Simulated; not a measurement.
# SrLiBr3 (built on the sites of a database entry of BaLiF3): phonons up a ladder of methods, part 3 of 4

Which level is worth its cost for the vibrations of SrLiBr3 (built on the sites of a database entry of BaLiF3)?

DFT PBEsol, scalar-relativistic, plane waves, PAW (the session's first sound run).

So far, highest optical mode at the zone centre (no LO-TO term) (cm⁻¹): step 5 (phonons at this level, cutoff 420 eV, spin none, PBEsol, PAW) 327; step 7 (LDA, PAW, cell volume -5.0 %) 346.

The structure was built from a prototype and need not be the compound's stable phase.

## Step 8: Relaxation at the next level, cutoff 420 eV, spin none (run 2)

PBE is the common GGA; it tends to give cells a little large. The cell is relaxed at this level first, starting from the base cell; the level goes from PBEsol, PAW to PBE, PAW.

This step: DFT PBE, scalar-relativistic, plane waves, PAW.

input.yaml

```yaml
crystal:
  lattice:
    - [5.0242462622, 0.0, 0.0]
    - [0.0, 5.0242462622, 0.0]
    - [0.0, 0.0, 5.0242462622]
  atoms:
    - { symbol: Sr, position: [0.0, 0.0, 0.0] }
    - { symbol: Li, position: [0.5, 0.5, 0.5] }
    - { symbol: Br, position: [0.0, 0.5, 0.5] }
    - { symbol: Br, position: [0.5, 0.5, 0.0] }
    - { symbol: Br, position: [0.5, 0.0, 0.5] }
kpoints:
  mp_grid: { grid: [4, 4, 4] }
hamiltonian:
  xc: pbe
scf:
  occupations: { method: fixed }
output:
  forces: true
  stress: true
  eigenvalues: true
relax:
  adjacent_minimum: "off"
  f_tol: 0.001
  max_steps: 60
  cell: { stress_tol: 0.01 }
```

Command:

```
$ dft run input.yaml --threads 8 --pin off --max-ram 14336MiB --backend cpu --events-out ev --progress --plain --runs-dir out
```

Numbers of over 12 decimals in the logs are rounded to 6 here.

Output:

```text
[...]
Crystal: 5 atoms, lattice volume = 126.827 Å³
Basis set: ecut = 420 eV, 2517 PW (Γ), exchange–correlation on 72×72×72 points (8 copies of the dense FFT grid, shifted against one another)
Bands: 22, of which v1, the nominal top of the filled ones, is band 17 counted from 1 (16 counted from 0)
Symmetry: 48 space group operations
[...]
k-points: 10 of 64
[...]
--- Relaxed structure (3 steps of the walk, 3 accepted, 1 SCFs on fresh bases) ---
[...]
cell:  # Å, volume = 134.9816 Å³
    - [5.129695, 0.0, 0]
    - [0, 5.129695, 0]
    - [0, 0, 5.129695]
  atoms:
    - { symbol: Sr, position: [0, 0, 0] }
    - { symbol: Li, position: [0.500000, 0.500000, 0.500000] }
    - { symbol: Br, position: [0, 0.500000, 0.500000] }
    - { symbol: Br, position: [0.500000, 0.500000, 0] }
    - { symbol: Br, position: [0.500000, 0, 0.500000] }
[key lines of the parts left out:]
SCF converged after 6 iterations
Free energy (F): -12106.979358 eV
Fermi energy:    3.976286 eV
P = ⅓ Tr σ = 0.0044 GPa (0.044 kbar)
```

It took 1.9 s on 8 threads of Arm Neoverse V1, shared host; peak memory 0.48 GiB.

Relaxation path:

```csv
step,energy less that of the first step (eV),largest force component (eV/Å),pressure (GPa),volume (Å³)
1,0.0000,0.0000,2.02,126.83
2,-0.0483,0.0000,0.08,134.62
3,-0.0484,0.0000,0.01,134.98
4*,-0.0488,0.0000,0.00,134.98
```

Relaxation steps marked * repeat the geometry before them on a plane-wave basis chosen anew for their cell, so energy and pressure can jump there.

The run keeps the 48 symmetry operations that it works with, so distortions that break them were not tested.

```csv
"conventional cell, symmetrised",before,after,change
a (Å),5.024,5.130,+2.1 %
b (Å),5.024,5.130,+2.1 %
c (Å),5.024,5.130,+2.1 %
volume (Å³/atom),25.37,27.00,+6.4 %
```

Final coordinates:

```xyz
5
Lattice="5.1297 0.0000 0.0000 0.0000 5.1297 0.0000 0.0000 0.0000 5.1297" Properties=species:S:1:pos:R:3 pbc="T T T"
Sr    0.0000    0.0000    0.0000
Li    2.5648    2.5648    2.5648
Br    0.0000    2.5648    2.5648
Br    2.5648    2.5648    0.0000
Br    2.5648    0.0000    2.5648
```

The volume is 27.00 Å³/atom, +6.4 % against the base level.

The cell grew by 6.4 % in volume.

## Step 9: Phonons at this level, cutoff 420 eV, spin none (run 3)

Phonons at this level's own cell.

input.yaml

```yaml
crystal:
  lattice:
    - [5.1296949666, 0.0, 0.0]
    - [0.0, 5.1296949666, 0.0]
    - [0.0, 0.0, 5.1296949666]
  atoms:
    - { symbol: Sr, position: [0.0, 0.0, 0.0] }
    - { symbol: Li, position: [0.5, 0.5, 0.5] }
    - { symbol: Br, position: [0.0, 0.5, 0.5] }
    - { symbol: Br, position: [0.5, 0.5, 0.0] }
    - { symbol: Br, position: [0.5, 0.0, 0.5] }
kpoints:
  mp_grid: { grid: [4, 4, 4] }
hamiltonian:
  xc: pbe
scf:
  occupations: { method: fixed }
output:
  eigenvalues: true
phonons:
  method: dfpt
  dielectric: true
  rigid_motions: translations
  raman: true
```

Output:

```text
[...]
Crystal: 5 atoms, lattice volume = 134.982 Å³
Basis set: ecut = 420 eV, 2601 PW (Γ), exchange–correlation on 72×72×72 points (8 copies of the dense FFT grid, shifted against one another)
Bands: 22, of which v1, the nominal top of the filled ones, is band 17 counted from 1 (16 counted from 0)
Symmetry: 48 space group operations
k-points: 30 of 64 (irreducible under 2 space group operations, time reversal used)
[...]
optical modes at Γ + LO–TO along q̂ = [0.0000, 0.0000, 1.0000]:
      ω (cm⁻¹)  modes    IR ((D/Å)²/amu)  static Raman (Å⁴/amu)  depolarisation
[...]
116.00      2             0.5780                 0.0000               —
        124.75      1             0.7744                 0.0000               —
        288.35      2             9.3656                 0.0000               —
        325.31      1             6.1572                 0.0000               —
[key lines of the parts left out:]
SCF converged after 7 iterations
Free energy (F): -12106.979358 eV
Fermi energy:    3.976286 eV
```

Wall time 80 s (8 threads); peak memory 2.1 GiB.

Without the LO-TO term. Patterns of degenerate modes are one choice out of their space. Modes at Γ, with each element's share of the kinetic energy (negative means imaginary):

```csv
mode,frequency (cm⁻¹),symmetry,Sr %,Li %,Br %
1,-66.0,T1u,73,0,27
2,-66.0,T1u,73,0,27
3,-66.0,T1u,73,0,27
4,0.0,acoustic,26,2,72
5,0.0,acoustic,26,2,72
6,0.0,acoustic,26,2,72
7,15.0,T2u,0,0,100
8,15.0,T2u,0,0,100
9,15.0,T2u,0,0,100
10,116.0,T1u,1,9,90
11,116.0,T1u,1,9,90
12,116.0,T1u,1,9,90
13,288.4,T1u,0,89,11
14,288.4,T1u,0,89,11
15,288.4,T1u,0,89,11
```

The highest optical mode at the zone centre (no LO-TO term) is 288.4 cm⁻¹, -38.8 cm⁻¹ against the base run, at a volume +6.4 % from the base. Acoustic zeros apart, the lowest mode solved is imaginary, 66.0i cm⁻¹, so the energy falls along it.

The log warns of the k mesh: “the force constants stand on the 4×4×4 k-mesh, whose period is 12.81 times the interband length at k = (0.0000, 0.0000, 0.0000), direct gap 3.005 eV, under 14: take them and everything formed from them as unconverged”.

## Step 10: Relaxation at the next level, cutoff 1006.82 eV, spin none

LDA is the simplest rung. It overbinds, so a smaller cell is to be expected. Norm-conserving potentials are used, which need a higher cutoff. The cell is relaxed at this level first, starting from the base cell; the level goes from PBEsol, PAW to LDA, NC, with a cutoff of 1007 eV. More than one thing changes, so a shift can't be laid on one alone.

This step: DFT LDA, scalar-relativistic, plane waves, norm-conserving pseudopotentials.

input.yaml

```yaml
crystal:
  lattice:
    - [5.0242462622, 0.0, 0.0]
    - [0.0, 5.0242462622, 0.0]
    - [0.0, 0.0, 5.0242462622]
  atoms:
    - { symbol: Sr, position: [0.0, 0.0, 0.0] }
    - { symbol: Li, position: [0.5, 0.5, 0.5] }
    - { symbol: Br, position: [0.0, 0.5, 0.5] }
    - { symbol: Br, position: [0.5, 0.5, 0.0] }
    - { symbol: Br, position: [0.5, 0.0, 0.5] }
kpoints:
  mp_grid: { grid: [4, 4, 4] }
hamiltonian:
  xc: lda
  pseudopotentials: { kind: nc }
scf:
  occupations: { method: fixed }
output:
  forces: true
  stress: true
  eigenvalues: true
relax:
  adjacent_minimum: "off"
  f_tol: 0.001
  max_steps: 60
  cell: { stress_tol: 0.01 }
```

Output:

```text
[...]
Crystal: 5 atoms, lattice volume = 126.827 Å³
Basis set: ecut = 1006.821291 eV, 9093 PW (Γ)
Bands: 22, of which v1, the nominal top of the filled ones, is band 17 counted from 1 (16 counted from 0)
Symmetry: 48 space group operations
[...]
k-points: 10 of 64
[...]
--- Relaxed structure (2 steps of the walk, 2 accepted, 1 SCFs on fresh bases) ---
[...]
cell:  # Å, volume = 120.3723 Å³
    - [4.937519, 0.0, 0]
    - [0.0, 4.937519, 0]
    - [0, 0, 4.937519]
  atoms:
    - { symbol: Sr, position: [0, 0, 0] }
    - { symbol: Li, position: [0.5, 0.5, 0.5] }
    - { symbol: Br, position: [0, 0.5, 0.5] }
    - { symbol: Br, position: [0.5, 0.5, 0] }
    - { symbol: Br, position: [0.5, 0, 0.5] }
[key lines of the parts left out:]
SCF converged after 6 iterations
Free energy (F): -2423.373875 eV
Fermi energy:    4.956789 eV
P = ⅓ Tr σ = -0.0074 GPa (-0.074 kbar)
```

Wall time 3.2 s (8 threads); peak memory 0.83 GiB; 21 s of CPU time.

The steps of the relaxation:

```csv
step,energy less that of the first step (eV),largest force component (eV/Å),pressure (GPa),volume (Å³)
1,0.0000,0.0000,-1.74,126.83
2,-0.0370,0.0000,-0.01,120.37
3*,-0.0369,0.0000,-0.01,120.37
```

Relaxation steps marked * repeat the geometry before them on a plane-wave basis chosen anew for their cell, so energy and pressure can jump there.

The run keeps the 48 symmetry operations that it works with, so distortions that break them were not tested.

```csv
"conventional cell, symmetrised",before,after,change
a (Å),5.024,4.938,-1.7 %
b (Å),5.024,4.938,-1.7 %
c (Å),5.024,4.938,-1.7 %
volume (Å³/atom),25.37,24.07,-5.1 %
```

Final coordinates:

```xyz
5
Lattice="4.9375 0.0000 0.0000 0.0000 4.9375 0.0000 0.0000 0.0000 4.9375" Properties=species:S:1:pos:R:3 pbc="T T T"
Sr    0.0000    0.0000    0.0000
Li    2.4688    2.4688    2.4688
Br    0.0000    2.4688    2.4688
Br    2.4688    2.4688    0.0000
Br    2.4688    0.0000    2.4688
```

The volume is 24.07 Å³/atom, -5.1 % against the base level.

The cell shrank by 5.1 % in volume.

## Step 11: Phonons at this level, cutoff 1006.82 eV, spin none

Phonons at this level's own cell.

input.yaml, the sections that differ from step 10:

```yaml
crystal:
  lattice:
    - [4.937519199, 0.0, 0.0]
    - [0.0, 4.937519199, 0.0]
    - [0.0, 0.0, 4.937519199]
  atoms:
    - { symbol: Sr, position: [0.0, 0.0, 0.0] }
    - { symbol: Li, position: [0.5, 0.5, 0.5] }
    - { symbol: Br, position: [0.0, 0.5, 0.5] }
    - { symbol: Br, position: [0.5, 0.5, 0.0] }
    - { symbol: Br, position: [0.5, 0.0, 0.5] }
output:
  eigenvalues: true
phonons:
  method: dfpt
  dielectric: true
  rigid_motions: translations
  raman: true
# kpoints, hamiltonian, scf: as in step 10
# relax: removed
```

Output:

```text
[...]
Crystal: 5 atoms, lattice volume = 120.372 Å³
Basis set: ecut = 1006.821291 eV, 8733 PW (Γ), exchange–correlation on 108×108×108 points (8 copies of the dense FFT grid, shifted against one another)
Bands: 22, of which v1, the nominal top of the filled ones, is band 17 counted from 1 (16 counted from 0)
Symmetry: 48 space group operations
k-points: 30 of 64 (irreducible under 2 space group operations, time reversal used)
[...]
optical modes at Γ + LO–TO along q̂ = [0.0000, 0.0000, 1.0000]:
      ω (cm⁻¹)  modes    IR ((D/Å)²/amu)  static Raman (Å⁴/amu)  depolarisation
[...]
121.00      2             0.7324                 0.0000               —
        133.20      1             1.1989                 0.0000               —
        346.51      2             8.7940                 0.0000               —
        375.69      1             5.4728                 0.0000               —
[key lines of the parts left out:]
SCF converged after 9 iterations
Free energy (F): -2423.373875 eV
Fermi energy:    4.956787 eV
```

Wall time 2.9 min (8 threads); peak memory 3.3 GiB; 21 min of CPU time.

Without the LO-TO term. Patterns of degenerate modes are one choice out of their space. Modes at Γ, with each element's share of the kinetic energy (negative means imaginary):

```csv
mode,frequency (cm⁻¹),symmetry,Sr %,Li %,Br %
1,-58.4,T1u,73,0,27
2,-58.4,T1u,73,0,27
3,-58.4,T1u,73,0,27
4,0.0,acoustic,26,2,72
5,0.0,acoustic,26,2,72
6,0.0,acoustic,26,2,72
7,29.7,T2u,0,0,100
8,29.7,T2u,0,0,100
9,29.7,T2u,0,0,100
10,121.0,T1u,1,9,90
11,121.0,T1u,1,9,90
12,121.0,T1u,1,9,90
13,346.5,T1u,0,89,11
14,346.5,T1u,0,89,11
15,346.5,T1u,0,89,11
```

The highest optical mode at the zone centre (no LO-TO term) is 346.5 cm⁻¹, +19.3 cm⁻¹ against the base run, at a volume -5.1 % from the base. Acoustic zeros apart, the lowest mode solved is imaginary, 58.4i cm⁻¹, so the energy falls along it.

The log warns of the k mesh: “the force constants stand on the 4×4×4 k-mesh, whose period is 12.19 times the interband length at k = (0.0000, 0.0000, 0.0000), direct gap 2.957 eV, under 14: take them and everything formed from them as unconverged”.

## Step 12: Relaxation at the next level, cutoff 420 eV, spin spin-orbit

PBE is the common GGA; it tends to give cells a little large. Spin-orbit coupling is switched on, since it can soften modes where heavy elements set the states near the gap or the Fermi level. The cell is relaxed at this level first, starting from the base cell; the level goes from PBEsol, PAW to PBE+SOC, PAW. More than one thing changes, so a shift can't be laid on one alone.

This step: DFT PBE, spin-orbit coupling, plane waves, PAW.

input.yaml

```yaml
crystal:
  lattice:
    - [5.0242462622, 0.0, 0.0]
    - [0.0, 5.0242462622, 0.0]
    - [0.0, 0.0, 5.0242462622]
  atoms:
    - { symbol: Sr, position: [0.0, 0.0, 0.0] }
    - { symbol: Li, position: [0.5, 0.5, 0.5] }
    - { symbol: Br, position: [0.0, 0.5, 0.5] }
    - { symbol: Br, position: [0.5, 0.5, 0.0] }
    - { symbol: Br, position: [0.5, 0.0, 0.5] }
kpoints:
  mp_grid: { grid: [4, 4, 4] }
hamiltonian:
  xc: pbe
  pseudopotentials: { kind: paw_fr }
scf:
  occupations: { method: fixed }
output:
  forces: true
  stress: true
  eigenvalues: true
magnetization:
  noncollinear: true
  spin_orbit: true
relax:
  adjacent_minimum: "off"
  f_tol: 0.001
  max_steps: 60
  cell: { stress_tol: 0.01 }
```

Output:

```text
[...]
non-collinear run that drives no moment, with spin-orbit: no starting moment large enough to seed its density (crystal.atoms[].spin), no starting occupations that ask for one, no magnetisation constraint and no magnetic field, so the semilocal B_xc is pinned to zero
Crystal: 5 atoms, lattice volume = 126.827 Å³
[...]
--- Relaxed structure (3 steps of the walk, 3 accepted, 1 SCFs on fresh bases) ---
[...]
cell:  # Å, volume = 135.0241 Å³
    - [5.130233, 0, 0]
    - [0, 5.130233, 0.0]
    - [0, 0.0, 5.130233]
  atoms:
    - { symbol: Sr, position: [0, 0, 0] }
    - { symbol: Li, position: [0.5, 0.5, 0.5] }
    - { symbol: Br, position: [0, 0.5, 0.5] }
    - { symbol: Br, position: [0.5, 0.5, 0] }
    - { symbol: Br, position: [0.5, 0, 0.5] }
[key lines of the parts left out:]
SCF converged after 6 iterations
Magnetization: |M| = 0.0000 μB,  M = (+0.0000, +0.0000, +0.0000) μB
Free energy (F): -12108.665814 eV
Fermi energy:    4.117480 eV
P = ⅓ Tr σ = 0.0048 GPa (0.048 kbar)
```

Wall time 8.4 s (8 threads); peak memory 1.1 GiB.

Step by step:

```csv
step,energy less that of the first step (eV),largest force component (eV/Å),pressure (GPa),volume (Å³)
1,0.0000,0.0000,2.03,126.83
2,-0.0488,0.0000,0.09,134.66
3,-0.0489,0.0000,0.01,135.02
4*,-0.0493,0.0000,0.00,135.02
```

Relaxation steps marked * repeat the geometry before them on a plane-wave basis chosen anew for their cell, so energy and pressure can jump there.

Forces are held to the 48 operations that the run works with; a distortion that breaks them can't arise in this run.

```csv
"conventional cell, symmetrised",before,after,change
a (Å),5.024,5.130,+2.1 %
b (Å),5.024,5.130,+2.1 %
c (Å),5.024,5.130,+2.1 %
volume (Å³/atom),25.37,27.00,+6.5 %
```

The relaxed structure:

```xyz
5
Lattice="5.1302 0.0000 0.0000 0.0000 5.1302 0.0000 0.0000 0.0000 5.1302" Properties=species:S:1:pos:R:3 pbc="T T T"
Sr    0.0000    0.0000    0.0000
Li    2.5651    2.5651    2.5651
Br    0.0000    2.5651    2.5651
Br    2.5651    2.5651    0.0000
Br    2.5651    0.0000    2.5651
```

The volume is 27.00 Å³/atom, +6.5 % against the base level.

## Step 13: Phonons at this level, cutoff 420 eV, spin spin-orbit

Phonons at this level's own cell.

input.yaml, the sections that differ from step 12:

```yaml
crystal:
  lattice:
    - [5.1302328412, 0.0, 0.0]
    - [0.0, 5.1302328412, 0.0]
    - [0.0, 0.0, 5.1302328412]
  atoms:
    - { symbol: Sr, position: [0.0, 0.0, 0.0] }
    - { symbol: Li, position: [0.5, 0.5, 0.5] }
    - { symbol: Br, position: [0.0, 0.5, 0.5] }
    - { symbol: Br, position: [0.5, 0.5, 0.0] }
    - { symbol: Br, position: [0.5, 0.0, 0.5] }
output:
  eigenvalues: true
phonons:
  method: dfpt
  dielectric: true
  rigid_motions: translations
# kpoints, hamiltonian, scf, magnetization: as in step 12
# relax: removed
```

Output:

```text
[...]
Crystal: 5 atoms, lattice volume = 135.024 Å³
Basis set: ecut = 420 eV, 2601 PW (Γ), exchange–correlation on 72×72×72 points (8 copies of the dense FFT grid, shifted against one another)
Bands: 44, of which v1, the nominal top of the filled ones, is band 34 counted from 1 (33 counted from 0)
Symmetry: 48 space group operations + 48 with time reversal
[...]
ω (cm⁻¹)  modes    IR ((D/Å)²/amu)
[...]
optical modes at Γ + LO–TO along q̂ = [0.0000, 1.0000, 0.0000]:
      ω (cm⁻¹)  modes    IR ((D/Å)²/amu)
[...]
optical modes at Γ + LO–TO along q̂ = [0.0000, 0.0000, 1.0000]:
      ω (cm⁻¹)  modes    IR ((D/Å)²/amu)
[...]
115.88      2             0.5785
        124.62      1             0.7759
        288.16      2             9.3796
        325.10      1             6.1659
[key lines of the parts left out:]
SCF converged after 10 iterations
Magnetization: |M| = 0.0000 μB,  M = (+0.0000, +0.0000, +0.0000) μB
Free energy (F): -12108.665814 eV
Fermi energy:    4.117480 eV
```

It took 71 s on 8 threads; peak memory 1.9 GiB; 8.6 min of CPU time.

Without the LO-TO term. Patterns of degenerate modes are one choice out of their space. Modes at Γ, with each element's share of the kinetic energy (negative means imaginary):

```csv
mode,frequency (cm⁻¹),symmetry,Sr %,Li %,Br %
1,-65.9,T1u,73,0,27
2,-65.9,T1u,73,0,27
3,-65.9,T1u,73,0,27
4,0.0,acoustic,26,2,72
5,0.0,acoustic,26,2,72
6,0.0,acoustic,26,2,72
7,14.9,T2u,0,0,100
8,14.9,T2u,0,0,100
9,14.9,T2u,0,0,100
10,115.9,T1u,1,9,90
11,115.9,T1u,1,9,90
12,115.9,T1u,1,9,90
13,288.2,T1u,0,89,11
14,288.2,T1u,0,89,11
15,288.2,T1u,0,89,11
```

The highest optical mode at the zone centre (no LO-TO term) is 288.2 cm⁻¹, -39.0 cm⁻¹ against the base run, at a volume +6.5 % from the base. Acoustic zeros apart, the lowest mode solved is imaginary, 65.9i cm⁻¹, so the energy falls along it.

The log warns of the k mesh: “the force constants stand on the 4×4×4 k-mesh, whose period is 12.75 times the interband length at k = (0.0000, 0.0000, 0.0000), direct gap 2.836 eV, under 14: take them and everything formed from them as unconverged”.

[end of part 3 of 4]

[Logs are printed without paths, hosts, clocks, repeated set-up lines and the standing remarks that a program may print on its own settings, such as how far it seeks lower states.]

[Hosts, paths, dates, database ids (printed as entryN), source tags and the programs' standing remarks are cut or masked in the printed files.]
